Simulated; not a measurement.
# A frame of ionic liquid triethylsulfonium Cl- from 400 K (115 atoms): where an added charge goes, part 2 of 6

Aim: add and remove one electron in a frame of ionic liquid triethylsulfonium Cl- from 400 K (115 atoms), with atoms held and relaxed, and read trapping energy and localisation.

Kohn-Sham DFT, revPBE+D4, PAW (set soft_2), plane waves.

The cell: 30 C, 5 S, 75 H and 5 Cl. The network of contacts between molecules at the start is that of the classical potential that made the cell. Sampling is at Γ alone, for a cell whose shortest periodic width is 11 Å. The liquid is relaxed first.

So far. Step 2 (Single point at the start): The r.m.s. force at the start is 0.92 eV/Å. Step 3 (Relaxation): The relaxation converged after 27 steps, 8.24 eV below its start, with a largest force component of 0.044 eV/Å.

### 4. Single point at the relaxed geometry

The electronic structure is read at the final geometry, in a run of its own.

Input file input.yaml:

```yaml
crystal:
  lattice:
    - [10.61446, 0.0, 0.0]
    - [0.0, 10.61446, 0.0]
    - [0.0, 0.0, 10.61446]
  atoms:
    - { symbol: C, position: [0.35592, 0.38584, 0.90277] }
    - { symbol: C, position: [0.23246, 0.45703, 0.88674] }
    - { symbol: S, position: [0.20096, 0.48388, 0.72069] }
    - { symbol: C, position: [0.03185, 0.51036, 0.71102] }
    - { symbol: C, position: [0.97698, 0.58802, 0.81808] }
    - { symbol: C, position: [0.27312, 0.63835, 0.69651] }
    [... 103 atom lines left out ...]
    - { symbol: H, position: [0.2707, 0.58664, 0.26326] }
    - { symbol: Cl, position: [0.96934, 0.6805, 0.42622] }
    - { symbol: Cl, position: [0.52936, 0.65906, 0.91589] }
    - { symbol: Cl, position: [0.0922, 0.25084, 0.07972] }
    - { symbol: Cl, position: [0.47571, 0.96214, 0.48494] }
    - { symbol: Cl, position: [0.84795, 0.22745, 0.63842] }
kpoints:
  mp_grid: { grid: [1, 1, 1] }
hamiltonian:
  xc: revpbe
  dispersion: d4
scf:
  occupations: { method: fixed }
output:
  forces: true
  stress: true
  populations: true
  dos:
    method: { smearing: { sigma: 0.15 } }
    de: 0.1
    projected: { site_lists: { C: [C], Cl: [Cl], H: [H], S: [S] } }
  eigenvalues: true
  write_density: true
  write_potential: true
  volumetric_format: npy
  elf: true
```

Started as:

```
$ dft run input.yaml --threads 4 --pin off --max-ram 8192MiB --backend cpu --events-out ev --progress --plain --runs-dir out
```

Numbers of over 12 decimals in the logs are rounded to 6 here.

The log of the run:

```text
[...]
Crystal: 115 atoms, lattice volume = 1195.897 Å³
Basis set: ecut = 420 eV, 23439 PW (Γ), exchange–correlation on 144×144×144 points (8 copies of the dense FFT grid, shifted against one another)
Bands: 245, of which v1, the nominal top of the filled ones, is band 130 counted from 1 (129 counted from 0)
Symmetry: 1 space group operations
[...]
k-points: 1
[...]
SCF iter   1: F=—  HF=-18722.690242 eV  |F-HF|=—  |Δ(HF+E_count)|=         —  Δρ=4.76e-3  dr2=4.22e-1  ethr=1.77e-3  ⟨swp⟩=4.0  Hψ=890  notcnv=0  defer=109
[...]
SCF iter   8: F=-18722.622184 eV  HF=-18722.622184 eV  |F-HF|=1.84e-8  |Δ(HF+E_count)|=   3.56e-7  Δρ=1.84e-6  dr2=4.42e-8  ethr=3.85e-11  ⟨swp⟩=23.0  Hψ=2396  notcnv=0
SCF 1 converged in 8 iterations: F = -18722.622184 eV  dr2 = 4.42e-8
[...]
WARN: The input density's exchange-correlation potential varies sharply where the density is thin. Do not read a vacuum level from v_tot or v_xc, or from such a field of the output density. On a cell that repeats whose density bears no net charge and no dipole along the vacuum's axis use v_es (v_loc + v_h of the components); [...]
SCF converged after 8 iterations
Free energy (F): -18722.622184 eV
[...]
Internal energy: -18722.622184 eV  (E = F + TS)
E sigma→0 (E₀):  -18722.622184 eV
Fermi energy:    0.186676 eV
[...]
--- Forces (eV/Å), atoms counted from 1 ---
  atom   1  C      0.02001736     0.00654382     0.00414811
  atom   2  C     -0.01242928    -0.00498341    -0.00286196
  atom   3  S     -0.00072050     0.04035201     0.02603807
  atom   4  C     -0.00434540    -0.01093527    -0.00194784
  atom   5  C      0.00509363     0.00403023     0.00169269
  atom   6  C     -0.00134351    -0.03411726     0.00825655
  atom   7  C      0.00825324     0.01536697    -0.01113460
  atom   8  H     -0.01103890    -0.01443905     0.00286800
  atom   9  H     -0.01835713    -0.00071271     0.00294259
  atom  10  H      0.00379987     0.01407356     0.00417514
  atom  11  H      0.00708806    -0.00501137    -0.00450534
  atom  12  H      0.01269525    -0.00043168     0.00390221
  atom  13  H     -0.00242295     0.00345616    -0.00215452
  atom  14  H     -0.00297273     0.00255506    -0.00235971
[...]
atom 114  Cl    -0.00196162     0.00675155    -0.00690131
  atom 115  Cl     0.00297470     0.00260728    -0.00000047
  max |Σ_I F_I| component: 1.20e-4 eV/Å
--- Stress (GPa, compression-positive) ---
       -0.076317       0.057575      -0.203192
        0.057576      -0.041593       0.043412
       -0.203192       0.043411       0.247737
  P = ⅓ Tr σ = 0.0433 GPa (0.433 kbar)
--- Band table (eV) ---
[...]
--- Löwdin populations: 115 sites ---
  site symbol       q [e]
     0      C      4.4279
     1      C      4.3501
     2      S      5.2467
[...]
114     Cl      7.7473
  spilling = 0.013425 (of n_electrons = 260.000000)
```

It took 7.9 s on 4 threads of Intel Xeon Platinum 8488C (Sapphire Rapids), shared host; peak memory 1.3 GiB.

The program notes that the exchange-correlation potential is rough where the density is thin.

The run gave:

| Property | Result |
| --- | --- |
| free energy | -18722.6222 eV |
| free energy per atom | -162.8054 eV/atom |
| SCF cycles | 8 |
| pressure | 0.04328 GPa |
| r.m.s. force component | 0.00998 eV/Å |
| longest force | 0.04908 eV/Å |
| Fermi energy | 0.1867 eV |
| gap (highest filled to lowest empty level) | 3.544 eV |
| spilling of the projection | 0.01342 |

Löwdin charges by element (they lack the spilled electrons, 0.030 e an atom on average):

| element | coordination | atoms | mean charge (e) | spread | least | most |
| --- | --- | --- | --- | --- | --- | --- |
| C | all | 30 | -0.391 | 0.0526 | -0.462 | -0.321 |
| Cl | all | 5 | -0.737 | 0.0096 | -0.749 | -0.724 |
| H | all | 75 | 0.201 | 0.0165 | 0.161 | 0.243 |
| S | all | 5 | 0.764 | 0.0139 | 0.745 | 0.784 |

States in the cell by windows of 1 eV, zero at the Fermi level; the larger projections on atomic orbitals stand beside the total:

| from (eV) | to (eV) | total | C p | H s | Cl p | S p | C s |
| --- | --- | --- | --- | --- | --- | --- | --- |
| -18 | -17 | 6.0 | 0.8 | 0.7 | 0.0 | 0.1 | 2.0 |
| -17 | -16 | 4.0 | 0.5 | 0.5 | 0.0 | 0.1 | 1.3 |
| -16 | -15 | 0.0 | 0.0 | 0.0 | 0.0 | 0.0 | 0.0 |
| -15 | -14 | 19.2 | 1.1 | 4.8 | 0.0 | 1.2 | 11.8 |
| -14 | -13 | 1.4 | 0.2 | 0.4 | 0.0 | 0.0 | 0.7 |
| -13 | -12 | 13.8 | 1.7 | 2.4 | 0.0 | 0.0 | 3.9 |
| -12 | -11 | 7.8 | 0.5 | 0.9 | 0.0 | 0.2 | 1.0 |
| -11 | -10 | 17.9 | 3.3 | 5.8 | 0.0 | 1.2 | 7.2 |
| -10 | -9 | 9.7 | 2.6 | 2.8 | 0.0 | 0.4 | 2.3 |
| -9 | -8 | 0.0 | 0.0 | 0.0 | 0.0 | 0.0 | 0.0 |
| -8 | -7 | 11.3 | 6.7 | 2.5 | 0.0 | 1.5 | 0.2 |
| -7 | -6 | 32.2 | 20.3 | 7.6 | 0.1 | 3.0 | 0.4 |
| -6 | -5 | 17.0 | 11.6 | 3.9 | 0.0 | 1.0 | 0.1 |
| -5 | -4 | 42.4 | 27.6 | 12.3 | 0.2 | 1.3 | 0.1 |
| -4 | -3 | 37.9 | 19.9 | 13.4 | 0.3 | 3.7 | 0.1 |
| -3 | -2 | 9.3 | 2.4 | 1.8 | 0.2 | 4.4 | 0.0 |
| -2 | -1 | 0.0 | 0.0 | 0.0 | 0.0 | 0.0 | 0.0 |
| -1 | 0 | 26.4 | 0.9 | 0.2 | 24.6 | 0.2 | 0.2 |
| 0 | 1 | 3.6 | 0.1 | 0.0 | 3.4 | 0.0 | 0.0 |
| 1 | 3 | 0.0 | 0.0 | 0.0 | 0.0 | 0.0 | 0.0 |
| 3 | 4 | 6.9 | 1.9 | 0.7 | 0.0 | 2.3 | 0.9 |
| 4 | 5 | 16.5 | 4.2 | 2.3 | 0.1 | 4.7 | 2.1 |

With fixed occupations the program's Fermi level is the highest filled level; weight inside the gap is the broadening of levels at its edges.

The levels nearest the highest filled one (over half full), pooled over k-points and spins:

| level less the highest filled one (eV) | occupation |
| --- | --- |
| -0.136 | 2 |
| -0.125 | 2 |
| -0.104 | 2 |
| -0.0764 | 2 |
| -0.0606 | 2 |
| 0 | 2 |
| 3.54 | 0 |
| 3.78 | 0 |
| 3.91 | 0 |
| 3.98 | 0 |
| 4.10 | 0 |
| 4.14 | 0 |

Valence density in the bc plane at fractional x = 0.199, with atoms of S and H and C within 0.2 Å of it. It is the smooth field of the valence electrons, not physical close to the nuclei.

Ten even steps from '_' (0.0 e/Å³) to '@' (1.9 e/Å³), each cell a mean:
```
______________________..::::::::....________________________
______________________::**##**++==::________________________
______________________::##@@%%++--..________________________
______________________..--****==..__________________________
..______________________::==**==::..____________________..::
++::....______________..--++++++==::..::--==::________..==%%
%%**++**--____________..==++::--++==----++**::________..--##
@@@@@@%%==..__________..--**++====--::----::..__________::##
%%**==::..______________..::--::..........______________::++
--::..________________________________....______________..::
____________________________________..::::..________________
____________________________________..==**::________________
________________________..::..________::::..________________
..____________________::++##--____________________....--==--
--..________________::++%%%%==..__________________..--**@@##
::________________..++@@@@@@++::..__________________::++##**
..________________..==##%%@@##++==::..______________..--==--
..__________________..::--++%%@@%%++::______________::----::
::..____________________..--%%@@##==..____________::++**++--
::..____________________..--%%##==..______________--%%##==::
______________....________::++--..________________..::::..__
____________........________..______________________________
____________......__________________________________________
____________________________________________________________
```
Columns run along b (10.6 Å), rows up along c (10.6 Å). Atoms in or near the plane, at fractional coordinates: S at (0.48, 0.72), H at (0.71, 0.74), H at (0.66, 0.50), C at (0.02, 0.67), H at (0.88, 0.18), H at (0.12, 0.69), H at (0.97, 0.77), C at (0.41, 0.34), C at (0.51, 0.24), H at (0.47, 0.15).

Electrostatic potential energy in the bc plane at fractional x = 0.199, with atoms of S and H and C within 0.2 Å of it. With pseudopotentials it is smooth inside the atoms' cores, unlike the true potential.

Ten even steps from '0' (-39 eV) to '9' (6 eV), each cell a mean:
```
999999999999888888999999999999
999999999998633667899999999999
999999999998400478999999999999
999999999998633689999999999999
899999999998764578999899999976
689999999998610037886368999850
236458999998402116775268999974
003238999998620037778889999972
116889999999876678888999999984
788999999999998899999999999998
999999999999999999988999999999
999999999999999999831799999999
999999999999868999965899999999
899999999998636999999999998777
899999999974127999999999997414
899999999860005899999999997314
899999999873025468999999998777
999999999988761005899999998777
899999999999972005899999985557
889999999999973468999999960478
999999999999962699999999987899
999999999999998999999999999999
999999999999999999999999999999
999999999999999999999999999999
```
Columns run along b (10.6 Å; values clipped at the 3rd and 97th percentile), rows up along c (10.6 Å). Atoms in or near the plane, at fractional coordinates: S at (0.48, 0.72), H at (0.71, 0.74), H at (0.66, 0.50), C at (0.02, 0.67), H at (0.88, 0.18), H at (0.12, 0.69), H at (0.97, 0.77), C at (0.41, 0.34), C at (0.51, 0.24), H at (0.47, 0.15).

The highest filled and lowest empty levels differ by 3.54 eV (at Γ alone); a semilocal functional tends to put such gaps too low. In a disordered cell it changes from sample to sample and from frame to frame. Mean Löwdin charges: C -0.39, Cl -0.74, H +0.20, S +0.76 e (they miss 1.3 % of the electrons, so they add up to more than the cell's charge).

### 5. An extra electron, atoms held

The electron count changes by one with the atoms held: a vertical process, on a uniform background, with spin and a narrow Fermi–Dirac smearing. Its energy against the neutral cell hangs on the program's zero of potential.

Input file input.yaml:

```yaml
crystal:
  lattice:
    - [10.61446, 0.0, 0.0]
    - [0.0, 10.61446, 0.0]
    - [0.0, 0.0, 10.61446]
  atoms:
    [... the 115 atom lines of step 4 ...]
total_charge: -1
kpoints:
  mp_grid: { grid: [1, 1, 1] }
hamiltonian:
  xc: revpbe
  dispersion: d4
scf:
  occupations: { method: fermi_dirac, width: 0.01 }
  lower_state_search: "off"
output:
  forces: true
  stress: true
  populations: intrinsic
  dos:
    method: { smearing: { sigma: 0.08 } }
    de: 0.1
    projected: { site_lists: { C: [C], Cl: [Cl], H: [H], S: [S] } }
  eigenvalues: true
  write_density: true
  write_potential: true
  volumetric_format: npy
magnetization:
  spin_polarized: true
  initial_magnetization: 1
```

The log of the run:

```text
[...]
Crystal: 115 atoms, lattice volume = 1195.897 Å³
Basis set: ecut = 420 eV, 23439 PW (Γ), exchange–correlation on 144×144×144 points (8 copies of the dense FFT grid, shifted against one another)
Bands: 246, of which v1, the nominal top of the filled ones, is band 131 counted from 1 (130 counted from 0)
Symmetry: 1 space group operations
[...]
k-points: 1
[... 12 lines on functional and potentials left out ...]
Starting moments: Σ|m| = 1 μB on 115 of 115 sites
[...]
SCF iter   1: F=—  HF=-18774.581086 eV  |F-HF|=—  |Δ(HF+E_count)|=         —  Δρ=5.60e-2 (↑5.56e-2 ↓5.60e-2)  dr2=1.79e2  dr2_m=8.13e-2  M=1.000 μB ∫|m|=1.027 μB  β_m=1.00  ethr=3.10e-3  ⟨swp⟩=5.0  Hψ=2054  notcnv=0  defer=132
[...]
spin=Collinear: Resta preconditioning applied to the charge; magnetization (m = ρ↑ − ρ↓) channel mixes plain (no charge-response kernel on spin).
SCF iter   2: F=—  HF=-18736.064209 eV  |F-HF|=—  |Δ(HF+E_count)|=         —  Δρ=3.40e-2 (↑3.40e-2 ↓3.40e-2)  dr2=5.61e1  dr2_m=2.95e-3  M=1.000 μB ∫|m|=1.062 μB  β_m=0.30  ethr=3.10e-3  ⟨swp⟩=3.0  Hψ=860  notcnv=0  defer=210
[...]
SCF iter   8: F=—  HF=-18718.883302 eV  |F-HF|=—  |Δ(HF+E_count)|=   1.11e-2  Δρ=1.05e-3 (↑1.05e-3 ↓9.68e-4)  dr2=3.59e-2  dr2_m=1.39e-3  M=1.000 μB ∫|m|=1.091 μB  β_m=0.30  ethr=1.02e-4  ⟨swp⟩=3.0  Hψ=310  notcnv=0  defer=208
[...]
spin-set hold released at iteration 8 (site moments contracting): the magnetisation degrees of freedom join the quasi-Newton model from the next iteration; the mixer history was flushed
SCF iter   9: F=—  HF=-18718.905762 eV  |F-HF|=—  |Δ(HF+E_count)|=   2.25e-2  Δρ=9.82e-4 (↑9.82e-4 ↓7.14e-4)  dr2=3.37e-2  dr2_m=2.17e-3  M=1.000 μB ∫|m|=1.095 μB  β_m=0.52  ethr=1.37e-5  ⟨swp⟩=2.0  Hψ=324  notcnv=0  defer=208
[...]
SCF iter  22: F=-18718.942596 eV  HF=-18718.942596 eV  |F-HF|=5.71e-10  |Δ(HF+E_count)|=  1.67e-10  Δρ=1.43e-7 (↑1.43e-7 ↓5.82e-8)  dr2=1.03e-9  dr2_m=5.05e-11  M=1.000 μB ∫|m|=1.107 μB  ethr=2.57e-12  ⟨swp⟩=6.0  Hψ=1894  notcnv=0
SCF 1 converged in 22 iterations: F = -18718.942596 eV  dr2 = 1.03e-9
[...]
SCF converged after 22 iterations
Magnetization: 1.0000 μB (131.0000 up, 130.0000 down)
Absolute magnetization: 1.1097 μB (∫|ρ↑−ρ↓|, with the PAW one-centre terms)
[...]
Per-site moments (μB) at R_I (Å): [(0.000410648, 0.451577), (0.00598583, 0.452139), (0.022647, 0.749290), (0.000343294, 0.455488), (0.000904281, 0.451459), [...]
Free energy (F): -18718.942596 eV
[...]
Internal energy: -18718.940627 eV  (E = F + TS)
E sigma→0 (E₀):  -18718.941612 eV
Entropy (-TS):   -0.001969 eV (-0.017 meV/atom)
Fermi energy:    4.025662 eV
[...]
--- Forces (eV/Å), atoms counted from 1 ---
  atom   1  C      0.01594560     0.01934112     0.05827997
  atom   2  C     -0.00865698     0.20832685     0.08339608
  atom   3  S     -0.13641575    -0.71642388    -0.54142531
  atom   4  C      0.07218169    -0.04993459    -0.05280963
  atom   5  C     -0.02780965    -0.01190356    -0.03780682
  atom   6  C      0.16822381     0.35054602     0.14667197
  atom   7  C      0.02789365     0.12879603     0.13016410
  atom   8  H     -0.00625473    -0.03361730    -0.00480200
  atom   9  H     -0.03206069    -0.01124818    -0.01628691
  atom  10  H      0.00635038     0.02811412    -0.01183584
  atom  11  H      0.02940810     0.02806874     0.12397083
  atom  12  H      0.04701761     0.03774924    -0.02175441
  atom  13  H      0.00299535     0.07309696     0.00191296
  atom  14  H     -0.01959855     0.01858682     0.06269342
[...]
atom 114  Cl     0.03898438    -0.07205573     0.01047073
  atom 115  Cl    -0.00924959    -0.01476364     0.00454235
  max |Σ_I F_I| component: 3.01e-5 eV/Å
--- Stress (GPa, compression-positive) ---
       -0.061817       0.228067       0.012342
        0.228067       0.107714       0.191499
        0.012342       0.191499       0.350786
  P = ⅓ Tr σ = 0.1322 GPa (1.322 kbar)
--- Band table (eV) ---
[...]
--- intrinsic populations: 115 sites ---
  site symbol       q [e]    m [muB]
     0      C      4.5031     0.0034
     1      C      4.4479     0.0375
     2      S      5.3256     0.0742
[...]
114     Cl      7.7970     0.0000
  spilling = 0.000000 (of n_electrons = 261.000000)
```

Wall time 21 s (4 threads); peak memory 1.9 GiB; 79 s of CPU time.

An extra electron, atoms held: the energy stands 3.68 eV above that of the reference, with a moment of 1.00 μB.

The levels nearest the highest filled one (over half full), pooled over k-points and spins:

| level less the highest filled one (eV) | occupation |
| --- | --- |
| -3.95 | 1 |
| -3.93 | 1 |
| -3.92 | 1 |
| 0 | 0.98 |
| 0.0778 | 0.02 |
| 0.143 | 0 |
| 0.169 | 0 |
| 0.209 | 0 |

Spin density in the bc plane at fractional x = 0.199, with atoms of S and H and C within 0.2 Å of it.

Values in units of 1e-2 e/Å³, 13 rows by 16 columns, each cell a mean:
```
 0.0  0.0  0.0  0.0  0.0  0.0  0.0  0.0  0.1  0.2  0.1  0.0  0.0  0.0  0.0  0.0
 0.0  0.0  0.0  0.0  0.0  0.0  0.1  1.6  0.7  0.0  0.0  0.0  0.0  0.0  0.0  0.0
 0.0  0.0  0.0  0.1  0.2  0.4  0.8  0.4  0.2  0.0  0.1  0.0  0.0  0.0  0.0  0.0
 0.2  0.1  0.0  0.2  0.3  0.9  2.6  1.4  0.6  0.1  0.3 -0.1  0.0  0.0  0.0  0.0
 0.1  0.0  0.1  0.2  0.3  0.3  0.1  1.9  3.2  0.2  0.0  0.0  0.0  0.0  0.0  0.1
 0.0  0.0  0.1  0.2  0.3  0.1  0.1  0.7  0.8  0.1  0.0  0.0  0.0  0.0  0.0  0.0
 0.0  0.1  0.1  0.1  0.1  0.0  0.0  0.1  0.2  0.1  0.0  0.0  0.0  0.0  0.0  0.0
 0.0  0.0  0.0  0.0  0.0  0.4  1.1  0.3  0.0  0.0  0.0  0.0  0.0  0.0  0.0  0.0
 0.0  0.0  0.0  0.0  0.0  0.4  1.5  0.3  0.0  0.0  0.0  0.0  0.0  0.0  0.0  0.0
 0.0  0.0  0.0  0.0  0.0  0.0  0.0  0.1  0.0  0.1  0.0  0.0  0.0  0.0  0.0  0.0
 0.0  0.0  0.0  0.0  0.0  0.0  0.0  0.2  0.0  0.0  0.0  0.0  0.0  0.0  0.0  0.0
 0.0  0.0  0.0  0.0  0.0  0.0  0.0  0.0  0.0  0.0  0.0  0.0  0.0  0.0  0.0  0.0
 0.0  0.0  0.0  0.0  0.0  0.0  0.0  0.1  0.1  0.1  0.1  0.0  0.0  0.0  0.0  0.0
```
Columns run along b (10.6 Å), rows up along c (10.6 Å). Atoms in or near the plane, at fractional coordinates: S at (0.48, 0.72), H at (0.71, 0.74), H at (0.66, 0.50), C at (0.02, 0.67), H at (0.88, 0.18), H at (0.12, 0.69), H at (0.97, 0.77), C at (0.41, 0.34), C at (0.51, 0.24), H at (0.47, 0.15).

(Continued in part 3 of 6.)

[Logs are printed without paths, hosts, clocks, repeated set-up lines and the standing remarks that a program may print on its own settings, such as how far it seeks lower states.]

[Hosts, paths, dates, database ids (printed as entryN), source tags and the programs' standing remarks are cut or masked in the printed files.]
